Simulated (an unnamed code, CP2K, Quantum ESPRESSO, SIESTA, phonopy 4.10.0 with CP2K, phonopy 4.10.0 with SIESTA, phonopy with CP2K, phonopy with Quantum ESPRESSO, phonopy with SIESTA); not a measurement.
# SnTe2 (P-6m2): frozen phonons in the unit cell, part 2 of 2

Wanted: relaxed cell and Γ modes of SnTe2 (P-6m2), from more than one program.

unnamed code; DFT LDA, scalar-relativistic, plane waves, PAW (first level; the others are named where they enter).

So far, highest optical zone-centre mode (no LO-TO term) (cm⁻¹): step 6 (reference phonons by linear response, LDA) 119; step 9 (from forces to phonons, Quantum ESPRESSO LDA (own cell)) 118.

## Step 12: Forces on displaced atoms, SIESTA LDA DZP

In this tall cell the chosen directions point almost along c, so the in-plane shifts are only some thousandths of an Å and the in-plane and shear modes carry more noise.

Input file forces.py:

```python
import os
import numpy as np
from ase.io import read, write
from ase.units import Rydberg
from ase.calculators.siesta import Siesta
from ase.calculators.siesta.parameters import Species
from glob import glob

def calculator(label):
    return Siesta(label='siesta', directory=label, command='mpirun -n 2 siesta < PREFIX.fdf > PREFIX.out', xc='PW92', basis_set='DZP',
                  energy_shift=0.005 * Rydberg, mesh_cutoff=800 * Rydberg, spin='non-polarized', pseudo_path=os.path.abspath('pseudo'), symlink_pseudos=True,
                  species=[Species(symbol=e, basis_set='DZP', pseudopotential=e + '.psml') for e in ['Sn', 'Te']],
                  fdf_arguments={'kgrid.MonkhorstPack': ['15 0 0 0.0', '0 15 0 0.0', '0 0 1 0.0'], 'SCF.DM.Tolerance': 1e-6, 'MaxSCFIterations': 200, 'SCF.MustConverge': True,
                                 'ElectronicTemperature': '0.1 eV', 'SCF.Mixer.Weight': 0.2, 'SCF.Mixer.History': 8, 'Diag.ParallelOverK': True,
                                 'Grid.CellSampling': ['0.5 0.5 0.0', '0.5 0.0 0.5', '0.0 0.5 0.5']})

forces = []
for name in sorted(glob('POSCAR-*')):
    atoms = read(name, format='vasp')
    atoms.calc = calculator(name.replace('POSCAR', 'disp'))
    forces.append(atoms.get_forces())
    print(name, 'energy', round(atoms.get_potential_energy(), 6), 'eV  largest force', round(float(abs(forces[-1]).max()), 5), 'eV/A', flush=True)
np.save('forces.npy', np.array(forces))
```

Input file POSCAR:

```
Sn Te
 1.0000000000000000
     3.6863195884134523    0.0000000000000000    0.0000000000000000
    -1.8431597942067259    3.1924464100342460    0.0000000000000000
     0.0000000000000000    0.0000000000000000   32.5145894999999996
 Sn  Te 
   1   2
Direct
  0.3333333333333333  0.6666666666666666  0.3075542000000000
  0.6666666666666667  0.3333333333333333  0.3751451500000000
  0.6666666666666667  0.3333333333333333  0.2399632500000000
```

Input file displace.py:

```python
import phonopy
from phonopy.interface.calculator import read_crystal_structure, write_supercells_with_displacements

cell, info = read_crystal_structure('POSCAR', interface_mode='vasp')
ph = phonopy.Phonopy(cell, supercell_matrix=[1, 1, 1], primitive_matrix='P')
ph.generate_displacements(distance=0.01)
write_supercells_with_displacements('vasp', ph.supercell, ph.supercells_with_displacements)
ph.save('phonopy_disp.yaml')
print(len(ph.supercells_with_displacements), 'displaced supercells of', len(ph.supercell), 'atoms')
```

On the command line:

```console
python displace.py
python forces.py
```

Hardware: 2 MPI ranks of Intel Xeon 6975P-C (Granite Rapids), shared host.

Numbers from this step:

```yaml
net_force_left_over_by_displaced_cell: 3.90e-4, 3.00e-4, 3.20e-4 eV/Å
```

The largest force components lie between 0.031 and 0.046 eV/Å.

## Step 13: From forces to phonons, SIESTA LDA DZP

Input file phonons.py:

```python
import numpy as np
import phonopy

ph = phonopy.load('phonopy_disp.yaml', produce_fc=False, is_nac=False)
f = np.load('forces.npy')
ph.forces = f - f.mean(axis=1, keepdims=True)
ph.produce_force_constants()
ph.symmetrize_force_constants()
ph.run_qpoints([[0, 0, 0]])
print('THz', np.round(ph.qpoints.frequencies[0], 3))
ph.set_irreps([0, 0, 0], degeneracy_tolerance=0.05)
ph.show_irreps()
```

On the command line:

```console
python phonons.py
```

Worked out from the results:

* highest optical zone-centre mode (no LO-TO term): 123.9 cm⁻¹
* lowest optical zone-centre mode: 65.41 cm⁻¹

No LO-TO term; unit eigenvectors of the mass-weighted matrix. Modes at Γ, with each element's share of the kinetic energy:

```csv
mode,frequency (cm⁻¹),Sn %,Te %
1,0.0,32,68
2,0.0,32,68
3,0.0,32,68
4,65.4,0,100
5,65.4,0,100
6,92.7,0,100
7,93.0,68,32
8,93.0,68,32
9,123.9,68,32
```

The highest optical mode goes from 119 cm⁻¹ in the first level to 124 cm⁻¹ in the same cell.

## Step 14: Side by side: unnamed-code LDA and SIESTA LDA DZP

Modes are paired by rank here, not by symmetry.

Numbers from this step:

* root-mean-square difference: 6.17 cm⁻¹
* largest difference: 12.98 cm⁻¹

Mode numbers are those of the first run; the acoustic modes at Γ are left out. Frequencies side by side, by row:

```csv
q (reciprocal lattice),mode,unnamed-code LDA (cm⁻¹),SIESTA LDA DZP (cm⁻¹)
0 0 0,4,61.25,65.41
0 0 0,5,61.25,65.41
0 0 0,6,94.23,92.69
0 0 0,7,94.23,92.99
0 0 0,8,106,92.99
0 0 0,9,119.2,123.9
```

The largest difference on the solved modes is 13.0 cm⁻¹, 11 % of the first level's highest frequency, between 106 and 93 cm⁻¹ as paired by rank.

## Step 15: Atoms to rest in the given cell, CP2K LDA DZVP-MOLOPT-SR-GTH

The cell is kept, and the atoms are brought to rest at this level, so that the force constants belong to its own geometry. Gaussian orbitals (DZVP-MOLOPT-SR-GTH) carry the states and a plane-wave grid the density; both limit the forces.

This step: DFT LDA, Gaussian and plane waves, DZVP-MOLOPT-SR-GTH basis, GTH pseudopotentials (CP2K 2026.2).

Input file relax.py:

```python
import os
import numpy as np
from ase.io import read, write
from ase.units import Rydberg
from ase.calculators.cp2k import CP2K
from ase.constraints import FixSymmetry
from ase.optimize import BFGS

INP = '''&FORCE_EVAL
 &DFT
  &XC
   &XC_FUNCTIONAL PADE
   &END
  &END
  &MGRID
   REL_CUTOFF 60
  &END
  &QS
   EPS_DEFAULT 1E-12
  &END
  &KPOINTS
   SCHEME MONKHORST-PACK 15 15 1
   GAMMA_CENTERED T
  &END
  &SCF
   EPS_SCF 2E-8
   SCF_GUESS ATOMIC
   ADDED_MOS 8
   &DIAGONALIZATION
   &END
   &MIXING
    METHOD BROYDEN_MIXING
    ALPHA 0.2
    NBUFFER 10
   &END
   &SMEAR
    METHOD FERMI_DIRAC
    ELECTRONIC_TEMPERATURE 1160
   &END
  &END
 &END
&END'''

def calculator(label):
    return CP2K(command='mpirun -n 2 cp2k.psmp -s', label=label, xc=None, basis_set='DZVP-MOLOPT-SR-GTH', basis_set_file='BASIS_MOLOPT',
                potential_file='GTH_POTENTIALS', pseudo_potential='GTH-PADE', cutoff=800 * Rydberg, max_scf=200,
                stress_tensor=False, print_level='MEDIUM', inp=INP)

atoms = read('POSCAR')
atoms.set_constraint(FixSymmetry(atoms, symprec=1e-3))
atoms.calc = calculator('relax')
opt = BFGS(atoms, trajectory='relax.traj')
if not opt.run(fmax=0.002, steps=80):
    raise RuntimeError('relaxation not converged')
print('cell', atoms.cell.cellpar().round(4), 'volume per atom', round(atoms.get_volume() / len(atoms), 4))
```

Input file POSCAR:

```
Sn Te
 1.0000000000000000
     3.6863195824412083   -0.0000000000000000    0.0000000000000000
    -1.8431597912206041    3.1924464048621308    0.0000000000000000
     0.0000000000000000    0.0000000000000000   32.5145895457999998
 Sn  Te 
   1   2
Direct
  0.3333333333333334  0.6666666666666666  0.3075542438000000
  0.6666666666666667  0.3333333333333333  0.3725921382922253
  0.6666666666666667  0.3333333333333333  0.2425163493077748
```

On the command line:

```console
python relax.py
```

No atom moved by 0.005 Å in the relaxation.

The free energy falls by 0.0 meV an atom, and the optimiser's largest gradient ends at 1.6e-4 eV/Å.

## Step 16: Forces on displaced atoms, CP2K LDA DZVP-MOLOPT-SR-GTH

Input file forces.py:

```python
import os
import numpy as np
from ase.io import read, write
from ase.units import Rydberg
from ase.calculators.cp2k import CP2K
from glob import glob

INP = '''&FORCE_EVAL
 &DFT
  &XC
   &XC_FUNCTIONAL PADE
   &END
  &END
  &MGRID
   REL_CUTOFF 60
  &END
  &QS
   EPS_DEFAULT 1E-12
  &END
  &KPOINTS
   SCHEME MONKHORST-PACK 15 15 1
   GAMMA_CENTERED T
  &END
  &SCF
   EPS_SCF 2E-8
   SCF_GUESS ATOMIC
   ADDED_MOS 8
   &DIAGONALIZATION
   &END
   &MIXING
    METHOD BROYDEN_MIXING
    ALPHA 0.2
    NBUFFER 10
   &END
   &SMEAR
    METHOD FERMI_DIRAC
    ELECTRONIC_TEMPERATURE 1160
   &END
  &END
 &END
&END'''

def calculator(label):
    return CP2K(command='mpirun -n 2 cp2k.psmp -s', label=label, xc=None, basis_set='DZVP-MOLOPT-SR-GTH', basis_set_file='BASIS_MOLOPT',
                potential_file='GTH_POTENTIALS', pseudo_potential='GTH-PADE', cutoff=800 * Rydberg, max_scf=200,
                stress_tensor=False, print_level='MEDIUM', inp=INP)

forces = []
for name in sorted(glob('POSCAR-*')):
    atoms = read(name, format='vasp')
    atoms.calc = calculator(name.replace('POSCAR', 'disp'))
    forces.append(atoms.get_forces())
    print(name, 'energy', round(atoms.get_potential_energy(), 6), 'eV  largest force', round(float(abs(forces[-1]).max()), 5), 'eV/A', flush=True)
    atoms.calc.close()
np.save('forces.npy', np.array(forces))
```

Input file POSCAR:

```
Sn Te
 1.0000000000000000
     3.6863195884134523    0.0000000000000000    0.0000000000000000
    -1.8431597942067259    3.1924464100342460    0.0000000000000000
     0.0000000000000000    0.0000000000000000   32.5145894999999996
 Sn  Te 
   1   2
Direct
  0.3333333333333333  0.6666666666666666  0.3075542000000000
  0.6666666666666667  0.3333333333333333  0.3727351500000000
  0.6666666666666667  0.3333333333333333  0.2423732500000000
```

displace.py is that of step 12.

On the command line:

```console
python displace.py
python forces.py
```

Numbers from this step:

```yaml
net_force_left_over_by_displaced_cell: 0, 0, 0 eV/Å
```

The largest force components lie between 0.033 and 0.035 eV/Å.

## Step 17: Force constants by phonopy, CP2K LDA DZVP-MOLOPT-SR-GTH

phonons.py is that of step 13.

On the command line:

```console
python phonons.py
```

Worked out from the results:

```yaml
highest_optical_zone_centre_mode_no_lo_to_term: 109.3 cm⁻¹
lowest_optical_zone_centre_mode: 60.85 cm⁻¹
```

No LO-TO term; unit eigenvectors of the mass-weighted matrix. Modes at Γ, with each element's share of the kinetic energy:

```csv
mode,frequency (cm⁻¹),Sn %,Te %
1,0.0,32,68
2,0.0,32,68
3,0.0,32,68
4,60.9,0,100
5,60.9,0,100
6,91.9,68,32
7,91.9,68,32
8,103.8,0,100
9,109.3,68,32
```

Displacements in mode 4 (60.9 cm⁻¹), the largest set to 1:
```
Sn1  0.00  0.00  0.00
Te2  0.20 -1.00  0.00
Te3 -0.20  1.00  0.00
```

Displacements in mode 9 (109.3 cm⁻¹), the largest set to 1:
```
Sn1  0.00  0.00  1.00
Te2  0.00  0.00 -0.47
Te3  0.00  0.00 -0.47
```

The highest optical mode goes from 119 cm⁻¹ in the first level to 109 cm⁻¹ in the same cell.

## Step 18: Side by side: unnamed-code LDA and CP2K LDA DZVP-MOLOPT-SR-GTH 800

Worked out from the results:

```yaml
root_mean_square_difference: 4.36 cm⁻¹
largest_difference: 9.9 cm⁻¹
```

Mode numbers are those of the first run; the acoustic modes at Γ are left out. Frequencies side by side, by row:

```csv
q (reciprocal lattice),mode,unnamed-code LDA (cm⁻¹),CP2K LDA DZVP-MOLOPT-SR-GTH 800 (cm⁻¹)
0 0 0,4,61.25,60.85
0 0 0,5,61.25,60.85
0 0 0,6,94.23,91.91
0 0 0,7,94.23,91.91
0 0 0,8,106,103.8
0 0 0,9,119.2,109.3
```

The largest difference on the solved modes is 9.9 cm⁻¹, 8.3 % of the first level's highest frequency, between 119 and 109 cm⁻¹ as paired by rank.

## Step 19: The ladder

Results are set side by side.

Optical modes at the zone centre, no LO-TO term. Levels:

```csv
level,volume (Å³/atom),highest (cm⁻¹),median (cm⁻¹),lowest optical (cm⁻¹),imaginary modes,CPU time (s)
unnamed-code LDA,127.5,119.2,94.2,61.2,0,331.3
Quantum ESPRESSO LDA JTH PAW 40 (own cell),127.6,118.5,94.6,61.2,0,-
SIESTA LDA DZP,127.5,123.9,92.8,65.4,0,-
CP2K LDA DZVP-MOLOPT-SR-GTH 800,127.5,109.3,91.9,60.9,0,-
```

The highest mode spans 109.3 to 123.9 cm⁻¹ over the rows.

## Step 20: What came out

- space group after relaxation: P-6m2
- area per atom: 3.92 Å²
- highest and lowest optical mode, unnamed-code LDA: 119 and 61 cm⁻¹
- highest and lowest optical mode, Quantum ESPRESSO LDA JTH PAW 40 (own cell): 118 and 61 cm⁻¹
- highest and lowest optical mode, SIESTA LDA DZP: 124 and 65 cm⁻¹
- highest and lowest optical mode, CP2K LDA DZVP-MOLOPT-SR-GTH 800: 109 and 61 cm⁻¹
- highest optical zone-centre mode (no LO-TO term) (first level): 119.2 cm⁻¹

In words: With unnamed-code LDA the optical modes of SnTe2 at the zone centre run from 61 to 119 cm⁻¹, so it is stable at Γ. In the first level's cell, CP2K LDA DZVP-MOLOPT-SR-GTH 800 misses unnamed-code LDA by 3.7 %, and SIESTA LDA DZP, the farthest, misses it by 5.2 % of its highest frequency (root mean square). Each in its own relaxed cell, Quantum ESPRESSO LDA JTH PAW 40 misses unnamed-code LDA by 0.34 % of its highest frequency (root mean square). Of the further levels Quantum ESPRESSO LDA JTH PAW 40 (own cell) and CP2K LDA DZVP-MOLOPT-SR-GTH 800 stand closest, 3.4 % apart by the same measure. Where modes are paired by rank, a crossing of modes can hide larger changes than these shares show. No row of the table has an imaginary mode at the zone centre; other wavevectors were not solved. These are harmonic frequencies at zero temperature: anharmonic shifts and linewidths and thermal expansion are left out. Spin-orbit coupling is left out, which can matter for the heavy elements here. The sheet is repeated along c with vacuum between and no cut of the Coulomb interaction. The functional closes or nearly closes the gap here, so the crystal was run with smearing as for a metal, whatever it is in nature. The sheet was typed on a prototype. The electrons are smeared by 0.0999611 and 0.1 eV in the forces, which acts like an electron temperature; in a metal or semimetal, modes can move by several per cent with it and with the k mesh.

[Host names and launcher messages were left out of these logs when they were recorded.]

[Logs are printed without paths, hosts, clocks, repeated set-up lines and the standing remarks that a program may print on its own settings, such as how far it seeks lower states.]

[Hosts, paths, dates, database ids (printed as entryN), source tags and the programs' standing remarks are cut or masked in the printed files.]

[This study's Quantum ESPRESSO runs used version 7.5.]
